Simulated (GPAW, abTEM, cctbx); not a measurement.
# (GaN)1(AlN)1: the scripts behind a bonding study

Short scripts, each with its output. The cell is a (GaN)1(AlN)1 superlattice along [001] of the zinc-blende type, started at the mean lattice constant and relaxed freely, with no substrate.

## 1. Build the all-electron density and subtract free atoms

```text
cell
1.0
     3.187182250    0.000000000    0.000000000
     0.000000000    3.187182250    0.000000000
     0.000000000    0.000000000    4.502646480
Ga Al N
1 1 2
Direct
0.000000000 0.000000000 0.000000000
0.500000000 0.500000000 0.500000000
0.500000000 0.000000000 0.265025440
0.000000000 0.500000000 0.734974560
```

```python
import numpy as np
from ase.io import read
from ase.units import Bohr
from gpaw import GPAW, PW, FermiDirac
from gpaw.calculator import GPAW as OldGPAW
from gpaw.mpi import serial_comm, world
from scipy.special import erfc
from scipy.spatial import cKDTree

atoms = read("cell.vasp")
atoms.calc = GPAW(mode=PW(550), xc="PBE", kpts={"size": (8, 8, 6), "gamma": True},
                 occupations=FermiDirac(0.05), maxiter=120, symmetry={"tolerance": 1e-5}, txt="scf.txt")
atoms.get_potential_energy()
rho = atoms.calc.get_all_electron_density(gridrefinement=2)
moments = atoms.get_magnetic_moments() if atoms.calc.get_number_of_spins() == 2 else np.zeros(len(atoms))
total = atoms.get_magnetic_moment() if moments.any() else 0.0
if world.rank == 0:
    free = OldGPAW(mode=PW(550), xc="PBE", txt=None, communicator=serial_comm)
    neutral = atoms.copy()
    neutral.set_initial_magnetic_moments(None)
    free.initialize(neutral)
    free.set_positions(neutral)
    drho = rho - free.get_all_electron_density(gridrefinement=2)
    # GPAW starts from confined atoms: exchange their smooth part for that of the datasets' free atoms
    h = np.stack(np.meshgrid(*[np.fft.fftfreq(n, 1 / n) for n in drho.shape], indexing="ij"), -1)
    gabs = np.linalg.norm(h @ atoms.cell.reciprocal(), axis=-1)
    tails = np.fft.fftn(free.get_pseudo_density(gridrefinement=2))
    g, form, v0 = np.linspace(0, gabs.max(), 1500), {}, 0
    for e in set(atoms.symbols):
        idx = atoms.symbols.search(e)
        d = free.setups[idx[0]].data
        r, w = d.rgd.r_g * Bohr, d.rgd.r_g**2 * d.rgd.dr_g
        j0 = np.sinc(2 * g[:, None] * r)
        smooth = sum(f * p**2 for f, p in zip(d.f_j, d.phit_jg)) + np.sqrt(4 * np.pi) * d.nct_g
        full = sum(f * p**2 for f, p in zip(d.f_j, d.phi_jg)) + np.sqrt(4 * np.pi) * d.nc_g
        phase = sum(np.exp(-2j * np.pi * h @ s) for s in atoms.get_scaled_positions()[idx])
        tails -= np.interp(gabs, g, j0 @ (smooth * w)) * phase * drho.size / atoms.get_volume()
        form[e] = j0 @ (full * w)
        v0 += 2 * np.pi / 3 * 14.3996 * (full * w * r**2).sum() * len(idx)  # V A^3
    tails *= 0.5 * erfc((gabs - 1.8) / 0.25)  # the tails differ at long wavelengths alone
    drho += np.fft.ifftn(tails).real  # crystal minus superposed spherical free atoms
    np.save("drho.npy", drho)
    dv = atoms.get_volume() / drho.size
    print("grid", drho.shape, " electrons %.3f" % (rho.sum() * dv), " moved by bonding %.3f e" % (abs(drho).sum() * dv / 2))
    pts = np.indices(drho.shape).reshape(3, -1).T / drho.shape @ atoms.cell
    shifts = (np.indices((3, 3, 3)).reshape(3, -1).T - 1) @ atoms.cell
    images = (atoms.positions[None] + shifts[:, None]).reshape(-1, 3)
    dist, idx = cKDTree(images).query(pts, k=4)
    out = drho.ravel()[dist[:, 0] > 0.5]
    print("deformation density beyond 0.5 A of the nuclei: max %.3f, min %.3f e/A^3" % (out.max(), out.min()))
    tie = dist < dist[:, :1] + 1e-4
    q = -np.bincount((idx % len(atoms))[tie], (drho.ravel()[:, None] / tie.sum(1, keepdims=True) * tie)[tie], len(atoms)) * dv
    print("atom        x       y       z   Voronoi charge  moment")
    for a, s, c, m in zip(atoms, atoms.get_scaled_positions(), q, moments):
        print("%-2s%-3d %7.4f %7.4f %7.4f %10.3f %10.2f" % (a.symbol, a.index + 1, *s, c, m))
    np.savez("free.npz", g=g, **form)
    print("mean inner potential of superposed free atoms %.3f V" % (v0 / atoms.get_volume()))
    print("total magnetic moment %.3f muB" % total)
```

```console
$ OMP_NUM_THREADS=1 mpirun -n 4 gpaw python run.py > gpaw.log
```

```text
grid (36, 36, 50)  electrons 58.000  moved by bonding 1.236 e
deformation density beyond 0.5 A of the nuclei: max 0.337, min -0.112 e/A^3
atom        x       y       z   Voronoi charge  moment
Ga1    0.0000  0.0000  0.0000      0.471       0.00
Al2    0.5000  0.5000  0.5000      0.419       0.00
N 3    0.5000  0.0000  0.2650     -0.445       0.00
N 4    0.0000  0.5000  0.7350     -0.445       0.00
mean inner potential of superposed free atoms 18.419 V
total magnetic moment 0.000 muB
```

Time: 5.7 s on 4 cores of Intel(R) Xeon(R) 6975P-C (Granite Rapids) (shared host), peak memory 0.67 GiB.

## 2. Fourier-transform the difference

```python
from cctbx import adptbx, crystal, miller, xray
from cctbx.eltbx import tiny_pse
import numpy as np

cs = crystal.symmetry(unit_cell=(3.1872, 3.1872, 4.5026, 90, 90, 90), space_group_symbol='Hall: P -4 -2')  # P-4m2
atoms = [  # label, site, U (iso, or U11 U22 U33 U12 U13 U23 in A^2), occupancy
    ("Ga1", (0, 0, 0), 0.0000, 1),
    ("Al1", (0.5, 0.5, 0.5), 0.0000, 1),
    ("N1", (0.5, 0, 0.26503), 0.0000, 1),
]
xs = xray.structure(crystal_symmetry=cs)
for label, site, u, occ in atoms:
    u = adptbx.u_cif_as_u_star(cs.unit_cell(), u) if isinstance(u, tuple) else u
    xs.add_scatterer(xray.scatterer(label, site=site, u=u, occupancy=occ))
xs.scattering_type_registry(table="wk1995")
drho = np.load("drho.npy")
T = np.array([[1, 0, 0], [0, 1, 0], [0, 0, 1]])  # conventional axes in terms of the primitive ones
dF = np.fft.ifftn(drho) * 45.73847  # electrons a conventional cell, indexed by primitive hkl
ms = miller.build_set(cs, anomalous_flag=False, d_min=0.9).sort("resolution")
iam = ms.structure_factors_from_scatterers(xs, algorithm="direct").f_calc()
p1 = xs.expand_to_p1()
z = np.array([tiny_pse.table(sc.scattering_type).atomic_number() for sc in p1.scatterers()])
x = np.array(p1.sites_frac())
free = np.load("free.npz")
print("static structure factors of the conventional cell: F in electrons, V (Mott-Bethe) in volts")
print("   h  k  l      d  |F| table  |F| free   |F| DFT   change   |V| free  |V| DFT  change %")
for h, d, table in list(zip(ms.indices(), ms.d_spacings().data(), iam.data()))[:16]:
    df = dF[tuple(np.rint(np.linalg.solve(T, h)).astype(int))]
    phase = np.exp(2j * np.pi * x @ h)
    f = sum(np.interp(1 / d, free["g"], free[sc.scattering_type]) * p for sc, p in zip(p1.scatterers(), phase))
    fz = (z * phase).sum()
    c = 14.3996 * d * d / (np.pi * cs.unit_cell().volume())
    v0, v1 = abs(fz - f) * c, abs(fz - f - df) * c
    print("%4d%3d%3d %7.4f %9.3f %9.3f %9.3f %8.3f %9.3f %8.3f %8s" % (h + (d, abs(table), abs(f), abs(f + df), abs(f + df) - abs(f), v0, v1, "%.1f" % (100 * (v1 / v0 - 1)) if v0 > 0.02 else "-")))
```

```console
$ python run.py
```

```text
static structure factors of the conventional cell: F in electrons, V (Mott-Bethe) in volts
   h  k  l      d  |F| table  |F| free   |F| DFT   change   |V| free  |V| DFT  change %
   0  0  1  4.5026    16.181    16.175    16.028   -0.147     1.026    1.324     29.0
   1  0  0  3.1872    16.588    16.585    16.521   -0.064     1.441    1.506      4.5
   1  0  1  2.6014    35.730    35.714    35.919    0.205     7.182    6.967     -3.0
   1  1  0  2.2537    24.554    24.522    23.982   -0.540     2.788    3.063      9.9
   0  0  2  2.2513    24.700    24.667    24.145   -0.522     2.835    3.100      9.3
   1  1  1  2.0153    15.493    15.413    15.487    0.074     1.590    1.560     -1.9
   1  0  2  1.8388    14.309    14.219    14.250    0.031     1.375    1.355     -1.4
   2  0  0  1.5936    34.909    34.787    34.854    0.068     5.908    5.890     -0.3
   1  1  2  1.5928    34.789    34.666    34.733    0.067     5.869    5.852     -0.3
   2  0  1  1.5023    12.354    12.274    12.275    0.001     0.997    0.997      0.0
   0  0  3  1.5009    14.512    14.434    14.521    0.087     1.688    1.669     -1.2
   2  1  0  1.4254    12.512    12.442    12.533    0.091     1.132    1.113     -1.6
   2  1  1  1.3589    26.894    26.790    26.772   -0.018     3.655    3.664      0.2
   1  0  3  1.3578    26.846    26.742    26.730   -0.012     3.627    3.635      0.2
   2  0  2  1.3007    20.784    20.671    20.874    0.203     1.624    1.590     -2.1
   1  1  3  1.2492    10.155    10.105    10.116    0.011     0.623    0.621     -0.3
```

Time: 0.19 s on 1 core of Intel(R) Xeon(R) 6975P-C (Granite Rapids) (shared host), peak memory 0.07 GiB.

## 3. Propagate a plane wave with and without the bonding term

```python
import abtem
import numpy as np
from ase.build import make_supercell
from ase.io import read

abtem.config.set({"dask.lazy": False, "fft": "fftw", "diagnostics.progress_bar": False})
M = [[0, 1, 0], [0, 0, 1], [1, 0, 0]]  # rows: x, y and beam direction in the primitive cell's axes
unit = make_supercell(read("cell.vasp"), M)
unit.set_cell(list(unit.cell.lengths()) + [90, 90, 90], scale_atoms=True)
unit.positions[:, 2] += 0.7968  # keeps atomic planes off the slice boundaries
unit.wrap()
slab = unit * (2, 2, 192)
print(slab.get_chemical_formula(), "| box %.2f x %.2f x %.2f A" % tuple(slab.cell.lengths()))

# change of the potential by bonding, from the DFT deformation density (Poisson's equation term by term)
drho = np.load("drho.npy")
prim = read("cell.vasp")
h = np.stack(np.meshgrid(*[np.fft.fftfreq(n, 1 / n) for n in drho.shape], indexing="ij"), -1).reshape(-1, 3).astype(int)
g2 = ((h @ prim.cell.reciprocal()) ** 2).sum(1)
keep = (g2 > 0) & (g2 < 2.5**2)
shape = (92, 129, 20)
vg = np.zeros(shape, complex)
hm = h[keep] @ np.array(M).T
move = np.exp(-2j * np.pi * hm[:, 2] * (0.7968 / unit.cell[2, 2] - 0.5 / shape[2]))  # the same shift, sampled at mid-points
vg[tuple(hm.T % np.array(shape)[:, None])] = -14.3996 / np.pi * (np.fft.fftn(drho).ravel() / drho.size)[keep] / g2[keep] * move
dV = np.fft.ifftn(vg).real * vg.size
dV = dV.reshape(92, 129, 2, 10).mean(3) * unit.cell[2, 2] / 2  # V A, projected in each slice
dV = np.tile(dV.transpose(2, 0, 1), (192, 2, 2))


def build(atoms):
    p = abtem.Potential(atoms, gpts=(184, 258), slice_thickness=[slab.cell[2, 2] / 384] * 384,
                        parametrization="lobato", projection="infinite", exit_planes=32).build()
    p.array[:] += BONDING * dV
    return p


sigmas = {'Ga': 0.077, 'Al': 0.089, 'N': 0.096}  # r.m.s. displacement along each axis, A
u = np.array([sigmas[s] for s in slab.symbols])[:, None]
rng = np.random.default_rng(175)


def potentials():
    for _ in range(3):  # frozen phonons, one configuration at a time
        atoms = slab.copy()
        atoms.positions += u * rng.standard_normal((len(atoms), 3))
        atoms.wrap()
        yield build(atoms)


for label, BONDING in (("IAM", 0.0), ("DFT", 1.0)):
    print("=====", label)
    rng = np.random.default_rng(175)  # the same displacements for both
    potential = build(slab)
    print("grid", potential.gpts, "slices", potential.num_slices)
    thickness = potential.exit_thicknesses
    wave = abtem.PlaneWave(energy=100000)
    dp = np.mean([wave.multislice(p).diffraction_patterns(max_angle="valid").array for p in potentials()], axis=0)
    hkl = [(0, 0, 0), (0, 0, 1), (0, 1, 0), (0, 1, 1), (0, 0, 2), (0, 1, 2), (0, 2, 0)]
    nx, ny = dp.shape[-2:]
    print("intensity of each beam, fraction of the incident wave")
    print("  t (A)" + "".join("%9s" % " ".join(map(str, h)) for h in hkl) + "  diffuse    total")
    grid = np.zeros((nx, ny), bool)
    grid[nx // 2 % 2::2, ny // 2 % 2::2] = True
    for t, a in list(zip(thickness, dp))[1:]:
        idx = [np.rint(np.array(M) @ np.linalg.solve([[1, 0, 0], [0, 1, 0], [0, 0, 1]], h)).astype(int) for h in hkl]
        print("%7.1f" % t + "".join("%9.5f" % a[nx // 2 + i[0] * 2, ny // 2 + i[1] * 2] for i in idx) + "%9.4f%9.4f" % (a[~grid].sum(), a.sum()))
```

```console
$ python run.py
```

```text
Al768Ga768N1536 | box 6.37 x 9.01 x 611.94 A
===== IAM
grid (184, 258) slices 384
intensity of each beam, fraction of the incident wave
  t (A)    0 0 0    0 0 1    0 1 0    0 1 1    0 0 2    0 1 2    0 2 0  diffuse    total
   51.0  0.46581  0.01794  0.00969  0.01759  0.01873  0.00705  0.02046   0.0544   0.9975
  102.0  0.13814  0.07055  0.02554  0.03318  0.02508  0.00242  0.00992   0.1018   0.9956
  153.0  0.00383  0.06280  0.02152  0.02199  0.01297  0.00123  0.00837   0.1422   0.9942
  204.0  0.04033  0.04161  0.03869  0.07756  0.01522  0.00866  0.00266   0.1789   0.9928
  255.0  0.01564  0.01582  0.02918  0.10594  0.09263  0.00873  0.00564   0.2180   0.9915
  306.0  0.01185  0.02588  0.00988  0.11503  0.16724  0.00333  0.00285   0.2492   0.9900
  357.0  0.11864  0.02656  0.01108  0.06602  0.13864  0.00373  0.00292   0.2790   0.9887
  408.0  0.26594  0.00694  0.02761  0.02245  0.09403  0.00769  0.00426   0.2979   0.9875
  459.0  0.35594  0.01850  0.01205  0.00293  0.05550  0.00235  0.00042   0.3139   0.9863
  509.9  0.24726  0.03487  0.00533  0.00405  0.01499  0.00046  0.00280   0.3277   0.9852
  560.9  0.08979  0.02337  0.03101  0.00748  0.00069  0.00173  0.00402   0.3418   0.9842
  611.9  0.03090  0.02429  0.04555  0.00486  0.01629  0.00264  0.00419   0.3651   0.9828
===== DFT
grid (184, 258) slices 384
intensity of each beam, fraction of the incident wave
  t (A)    0 0 0    0 0 1    0 1 0    0 1 1    0 0 2    0 1 2    0 2 0  diffuse    total
   51.0  0.49113  0.01587  0.01053  0.01627  0.02001  0.00702  0.01798   0.0547   0.9975
  102.0  0.19156  0.06553  0.02632  0.02482  0.03278  0.00206  0.00719   0.1021   0.9956
  153.0  0.00929  0.06348  0.02019  0.01305  0.02662  0.00148  0.00779   0.1446   0.9941
  204.0  0.02735  0.04802  0.03752  0.07023  0.00300  0.00998  0.00239   0.1838   0.9925
  255.0  0.01530  0.01388  0.02412  0.10653  0.05160  0.00860  0.00444   0.2228   0.9912
  306.0  0.02081  0.01629  0.00780  0.11959  0.12008  0.00411  0.00356   0.2530   0.9898
  357.0  0.08493  0.01832  0.00688  0.07643  0.12115  0.00311  0.00256   0.2817   0.9885
  408.0  0.18832  0.00529  0.01996  0.03715  0.10780  0.00941  0.00592   0.3000   0.9874
  459.0  0.28291  0.02397  0.00850  0.01670  0.08938  0.00473  0.00155   0.3180   0.9862
  509.9  0.24528  0.06042  0.00214  0.02510  0.04558  0.00111  0.00145   0.3360   0.9849
  560.9  0.14375  0.05806  0.02484  0.03566  0.01289  0.00135  0.00195   0.3504   0.9837
  611.9  0.10878  0.03827  0.05207  0.01172  0.00633  0.00179  0.00440   0.3738   0.9823
```

Time: 27 s.

[Outputs are excerpts: Python notices, other lines and further rows are left out; steps that failed or that the build refused (PBEsol, TPSS) are not shown.]

[Logs are printed without paths, hosts, clocks, repeated set-up lines and the standing remarks that a program may print on its own settings, such as how far it seeks lower states.]
